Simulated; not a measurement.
# Fe/AgBr/Fe: conductance against the thickness of the layer, part 4 of 9

Wanted: T(E), the conductance and its decay constant for Fe/AgBr/Fe. Both electrodes are Fe bcc(001) sqrt2 x sqrt2; the barrier is AgBr rock salt(001) (non-polar). In the first transport cell, after relaxation, the nearest pair of electrode and barrier is Fe–Br at 2.65 Å, along the normal, at the lower face and Fe–Br at 2.65 Å, along the normal, at the upper one. All share a net of side 4.13 Å, which strains the lower electrode by +3.2 % and the barrier by +0.0 %, against typed lattice constants near PBE's. The first steps treat the bulk electrodes alone.

PBE DFT, plane waves, PAW files (the session's first sound run).

So far. Step 3 (Relaxing the interfaces): The largest force component on a free atom ends at 0.024 eV/Å. The work functions of the outer faces are 3.88 and 3.88 eV. Step 4 (Transmission over a wide range of energy): At the Fermi level the transmission is 0.061 (up) and 0.11 (down), as a zone mean for one spin on this coarse mesh. At the Fermi level the layers of this cell's barrier hold from 0.029 to 0.18 states an eV and atom.

### Step 5. Conductance, atomic planes in the barrier 2, gap between the electrodes 8.32 Å

Level of this step: PBE DFT, plane waves, PAW files; ballistic transmission by layer matching between semi-infinite leads.

System of this step: Fe/AgBr/Fe. The cell holds 56 atoms: 52 Fe, 2 Br and 2 Ag. Its edges and angles: a = 4.130 Å, b = 4.130 Å, c = 55.152 Å, α = 90.0°, β = 90.0°, γ = 90.0°. Regions: left electrode, 26 atoms (26 Fe); barrier, 4 atoms (2 Br and 2 Ag); right electrode, 26 atoms (26 Fe). Vacuum lies along c.

The conductance needs T(E) within ten thermal energies of the Fermi level, on steps under 1.5 kT, and a finer mesh (18×18), since the current can rest on few wavevectors.

Contents of input.yaml:

```yaml
crystal:
  lattice:
    - [4.13, 0.0, 0.0]
    - [0.0, 4.13, 0.0]
    - [0.0, 0.0, 55.1519168955]
  atoms:
    - { symbol: Fe, position: [0.0, 0.0, 0.1269221524], spin: 2.4 }
    - { symbol: Fe, position: [0.5, 0.5, 0.1269221524], spin: 2.4 }
    - { symbol: Fe, position: [0.5, 0.0, 0.15181723], spin: 2.4 }
    - { symbol: Fe, position: [0.0, 0.5, 0.15181723], spin: 2.4 }
    - { symbol: Fe, position: [0.0, 0.0, 0.1767123076], spin: 2.4 }
    - { symbol: Fe, position: [0.5, 0.5, 0.1767123076], spin: 2.4 }
    - { symbol: Fe, position: [0.5, 0.0, 0.2016073852], spin: 2.4 }
    - { symbol: Fe, position: [0.0, 0.5, 0.2016073852], spin: 2.4 }
    - { symbol: Fe, position: [0.0, 0.0, 0.2265024629], spin: 2.4 }
    - { symbol: Fe, position: [0.5, 0.5, 0.2265024629], spin: 2.4 }
    - { symbol: Fe, position: [0.5, 0.0, 0.2513975405], spin: 2.4 }
    - { symbol: Fe, position: [0.0, 0.5, 0.2513975405], spin: 2.4 }
    - { symbol: Fe, position: [0.0, 0.0, 0.2762926181], spin: 2.4 }
    - { symbol: Fe, position: [0.5, 0.5, 0.2762926181], spin: 2.4 }
    - { symbol: Fe, position: [0.5, 0.0, 0.3011876957], spin: 2.4 }
    - { symbol: Fe, position: [0.0, 0.5, 0.3011876957], spin: 2.4 }
    - { symbol: Fe, position: [0.0, 0.0, 0.3260827733], spin: 2.4 }
    - { symbol: Fe, position: [0.5, 0.5, 0.3260827733], spin: 2.4 }
    - { symbol: Fe, position: [0.5, 0.0, 0.350977851], spin: 2.4 }
    - { symbol: Fe, position: [0.0, 0.5, 0.350977851], spin: 2.4 }
    - { symbol: Fe, position: [0.0, 0.0, 0.3758729286], spin: 2.4 }
    - { symbol: Fe, position: [0.5, 0.5, 0.3758729286], spin: 2.4 }
    - { symbol: Fe, position: [0.5, 0.0, 0.4007680062], spin: 2.4 }
    - { symbol: Fe, position: [0.0, 0.5, 0.4007680062], spin: 2.4 }
    - { symbol: Fe, position: [0.0, 0.0, 0.4258032171], spin: 2.4 }
    - { symbol: Fe, position: [0.5, 0.5, 0.4233957441], spin: 2.4 }
    - { symbol: Br, position: [0.0, 0.0, 0.4738916099] }
    - { symbol: Ag, position: [0.5, 0.5, 0.4721514587] }
    - { symbol: Br, position: [0.5, 0.5, 0.526108485] }
    - { symbol: Ag, position: [0.0, 0.0, 0.5278486001] }
    - { symbol: Fe, position: [0.5, 0.5, 0.5741968002], spin: 2.4 }
    - { symbol: Fe, position: [0.0, 0.0, 0.5766042447], spin: 2.4 }
    - { symbol: Fe, position: [0.0, 0.5, 0.5992319938], spin: 2.4 }
    - { symbol: Fe, position: [0.5, 0.0, 0.5992319938], spin: 2.4 }
    - { symbol: Fe, position: [0.5, 0.5, 0.6241270714], spin: 2.4 }
    - { symbol: Fe, position: [0.0, 0.0, 0.6241270714], spin: 2.4 }
    - { symbol: Fe, position: [0.0, 0.5, 0.649022149], spin: 2.4 }
    - { symbol: Fe, position: [0.5, 0.0, 0.649022149], spin: 2.4 }
    - { symbol: Fe, position: [0.5, 0.5, 0.6739172267], spin: 2.4 }
    - { symbol: Fe, position: [0.0, 0.0, 0.6739172267], spin: 2.4 }
    - { symbol: Fe, position: [0.0, 0.5, 0.6988123043], spin: 2.4 }
    - { symbol: Fe, position: [0.5, 0.0, 0.6988123043], spin: 2.4 }
    - { symbol: Fe, position: [0.5, 0.5, 0.7237073819], spin: 2.4 }
    - { symbol: Fe, position: [0.0, 0.0, 0.7237073819], spin: 2.4 }
    - { symbol: Fe, position: [0.0, 0.5, 0.7486024595], spin: 2.4 }
    - { symbol: Fe, position: [0.5, 0.0, 0.7486024595], spin: 2.4 }
    - { symbol: Fe, position: [0.5, 0.5, 0.7734975371], spin: 2.4 }
    - { symbol: Fe, position: [0.0, 0.0, 0.7734975371], spin: 2.4 }
    - { symbol: Fe, position: [0.0, 0.5, 0.7983926148], spin: 2.4 }
    - { symbol: Fe, position: [0.5, 0.0, 0.7983926148], spin: 2.4 }
    - { symbol: Fe, position: [0.5, 0.5, 0.8232876924], spin: 2.4 }
    - { symbol: Fe, position: [0.0, 0.0, 0.8232876924], spin: 2.4 }
    - { symbol: Fe, position: [0.0, 0.5, 0.84818277], spin: 2.4 }
    - { symbol: Fe, position: [0.5, 0.0, 0.84818277], spin: 2.4 }
    - { symbol: Fe, position: [0.5, 0.5, 0.8730778476], spin: 2.4 }
    - { symbol: Fe, position: [0.0, 0.0, 0.8730778476], spin: 2.4 }
magnetization:
  spin_polarized: true
kpoints:
  mp_grid: { grid: [8, 8, 1] }
scf:
  occupations: { method: fermi_dirac, width: 0.1 }
  max_iter: 150
hamiltonian:
  xc: pbe
output:
  transmission:
    kmesh: [18, 18]
    e_range: [-0.26, 0.27]
    de: 0.0375
    leads: [[10, 12], [42, 44]]
```

Run with:

```
$ dft run input.yaml --threads 8 --pin off --max-ram 40960MiB --backend cuda --events-out ev --progress --plain --runs-dir out
```

Numbers of over 12 decimals in the logs are rounded to 6 here.

Output:

```text
[...]
Crystal: 56 atoms, lattice volume = 940.721 Å³
Basis set: ecut = 420 eV, 18329 PW (Γ)
Bands: 606, of which v1, the nominal top of the filled ones, is band 442 counted from 1 (441 counted from 0)
Symmetry: 16 space group operations
[...]
k-points: 15 of 64
[...]
SCF 1 converged in 18 iterations: F = -253724.121139 eV  dr2 = 2.78e-8
[...]
SCF converged after 18 iterations
[...]
--- Transmission ---
  basis      : 145 plane waves across, 41 finite elements along
  points     : 55, standing for a mesh of 18 x 18
  on the GPU : 55 up, 55 down of these points
  filling    : by the input's occupations and mesh, since the crystals that have channels conduct as metals do. If one of these is a semiconductor, that mesh has misplaced its level
[...]
filled         : 18.4 meV over the level at which it is neutral
    channels       : 4.203704e0 up, 1.956790e0 down
    conductance    : 1.3759e15 S/m² at 300 K; may be off by some 0.0 % by where its bands' edges are placed, 3.5 % from the k-mesh, 2.1 % from the distance to neutral
[...]
filled         : 15.9 meV over the level at which it is neutral
    channels       : 4.253086e0 up, 1.932099e0 down
[...]
junction   : crystal 0 to crystal 1, 14.55 to 39.23 Å
    transmission   : 1.505423e-1 up, 8.154720e-2 down
    conductance    : 5.2141e13 S/m² at 300 K (5.4858e13 on every other point, 5.1825e13 on every other energy)
    error estimate : 0.6 % from the energy spacing and 17.8 % from band edges of the leads and from resonances (wavevectors taken as independent; lower de), 8.5 % from the k-mesh, 235.6 % from the steps of its leads' Hamiltonians or their offsets (lay more layers), 6.0 % from the distance to neutral
    resistance     : 1.8444e-2 Ω µm² beyond half of each lead's own
```

It took 2.7 min on 1 × NVIDIA GB200 with 8 threads of Arm Neoverse V2, shared host; peak memory 2.7 GiB; 18 min of CPU time.

Numbers from this step:

```
free energy                                   : -253724.1211 eV
Fermi energy                                  : 11.69 eV
total moment                                  : 124.6 μB
transmission at the Fermi level, spin up      : 0.1505
transmission at the Fermi level, spin down    : 0.08155
ballistic conductance of the lower lead       : 1.38e15 S/m²
potential step in the upper lead              : 9.6 meV
ballistic conductance of the upper lead       : 1.38e15 S/m²
junction conductance                          : 5.21e13 S/m²
error estimates by source, in the log's order : 0.6, 17.8, 8.5, 235.6, 6 %
resistance-area product beyond the leads      : 0.01844 Ω um²
```

Each spin. The transmission, zone mean by energy, zero at the Fermi level:

```csv
energy (eV),"transmission, up","transmission, down"
-0.260,0.119,0.110
-0.223,0.116,0.109
-0.185,0.114,0.0802
-0.147,0.113,0.0792
-0.110,0.133,0.0940
-0.072,0.135,0.0509
-0.035,0.128,0.0563
0.003,0.150,0.0815
0.040,0.150,0.103
0.077,0.152,0.177
0.115,0.158,0.161
0.152,0.158,0.200
0.190,0.158,0.165
0.228,0.162,0.153
0.265,0.158,0.177
```

Each spin. Open channels, zone mean against energy, zero at the Fermi level:

```csv
energy (eV),"lower lead, up","upper lead, up","lower lead, down","upper lead, down"
-0.260,4.62,4.62,3.05,2.99
-0.223,4.67,4.65,2.86,2.85
-0.185,4.54,4.68,2.65,2.60
-0.147,4.64,4.51,2.49,2.46
-0.110,4.44,4.46,2.20,2.23
-0.072,4.32,4.33,2.09,2.07
-0.035,4.29,4.34,2.08,2.06
0.003,4.20,4.25,1.96,1.93
0.040,3.84,3.89,1.85,1.82
0.077,3.59,3.64,1.83,1.81
0.115,3.27,3.36,1.71,1.71
0.152,2.88,2.94,1.75,1.82
0.190,2.68,2.69,1.85,1.83
0.228,2.37,2.39,1.90,1.94
0.265,2.34,2.34,1.98,2.02
```

Transmission over k1 and k2. At 0.0025 eV from the Fermi level, spin up.

Ten even steps from '_' (0.001) to '@' (0.848):
```
@@@@==__________________________==@@
::==--..________......________..--==
____..__________________________..__
____________________________________
________________..::..______________
______________--++**++--____________
____________--**%%%%%%**--__________
____..____..++%%######%%++..____..__
____..____::**%%######%%**::____..__
____..____..++%%######%%++..____..__
____________--**%%%%%%**--__________
______________--++**++--____________
________________..::..______________
____________________________________
____..__________________________..__
::==--..________......________..--==
@@@@==__________________________==@@
..@@::__________________________::@@
```
Columns: k1 (b1) from -0.5 to 0.444; rows upwards: k2 (b2) from -0.5 to 0.444.

Transmission over k1 and k2. At 0.0025 eV from the Fermi level, spin dn.

log10 of the mean of each cell. Values, 12 rows by 16 columns:
```
-0.1 -0.2 -0.4 -1.3 -3.0 -3.4 -2.4 -1.9 -1.8 -2.0 -2.5 -3.4 -2.9 -1.2 -0.3 -0.1
-0.5 -0.6 -1.1 -3.5 -3.6 -3.1 -2.1 -1.5 -1.4 -1.6 -2.1 -3.2 -3.5 -3.6 -1.1 -0.5
-3.0 -2.8 -3.2 -4.1 -4.3 -3.5 -2.0 -0.6 -0.9 -0.6 -2.1 -3.5 -4.3 -4.1 -3.2 -2.8
-3.4 -3.4 -3.2 -3.2 -3.6 -3.9 -2.7 -0.7 -1.1 -0.7 -2.7 -3.9 -3.5 -3.2 -3.2 -3.4
-2.5 -2.2 -1.8 -1.6 -0.8 -1.1 -3.6 -3.4 -3.0 -3.4 -3.7 -0.9 -0.9 -1.6 -1.9 -2.2
-2.2 -1.8 -1.5 -1.2 -0.6 -0.9 -3.2 -3.0 -3.0 -3.0 -3.2 -0.8 -0.7 -1.2 -1.5 -1.9
-2.4 -2.0 -1.7 -1.5 -0.5 -0.8 -3.5 -3.4 -2.9 -3.4 -3.6 -0.7 -0.6 -1.5 -1.7 -2.1
-3.1 -2.8 -2.4 -2.3 -2.4 -3.0 -3.9 -3.6 -3.2 -3.6 -3.9 -2.9 -2.4 -2.3 -2.5 -2.8
-3.1 -3.1 -3.5 -4.2 -4.3 -3.6 -2.1 -0.3 -0.7 -0.4 -2.2 -3.7 -4.3 -4.2 -3.4 -3.1
-1.1 -1.2 -3.4 -4.1 -4.2 -3.2 -2.0 -1.4 -1.2 -1.4 -2.0 -3.2 -4.1 -4.1 -3.3 -1.1
-0.2 -0.2 -0.5 -1.6 -3.1 -3.3 -2.3 -1.8 -1.7 -1.8 -2.4 -3.4 -3.0 -1.5 -0.4 -0.2
-0.2 -0.1 -0.3 -1.2 -3.0 -3.4 -2.8 -2.3 -2.1 -2.3 -2.8 -3.4 -3.0 -1.1 -0.2 -0.1
```
Columns: k1 (b1) from -0.5 to 0.444; rows upwards: k2 (b2) from -0.5 to 0.444.

G = 5.2e13 S/m² (1/G = 0.0192 Ω µm²). The largest error estimate is 236 %, from the leads' potential steps. In the worse lead the potential repeats within 73 meV, which the program flags as too much for a lead, so G carries that doubt. By hand, Landauer's formula with T at one energy: G = (e²/h) ΣT / A = 3.874e-5 S × 0.232 / 17.06 Å² = 5.3e13 S/m², with T summed over both spins. The printed value averages T over the Fermi window and is 0.99 times this.

[end of part 4 of 9]

[Logs are printed without paths, hosts, clocks, repeated set-up lines and the standing remarks that a program may print on its own settings, such as how far it seeks lower states.]

[Hosts, paths, dates, database ids (printed as entryN), source tags and the programs' standing remarks are cut or masked in the printed files.]
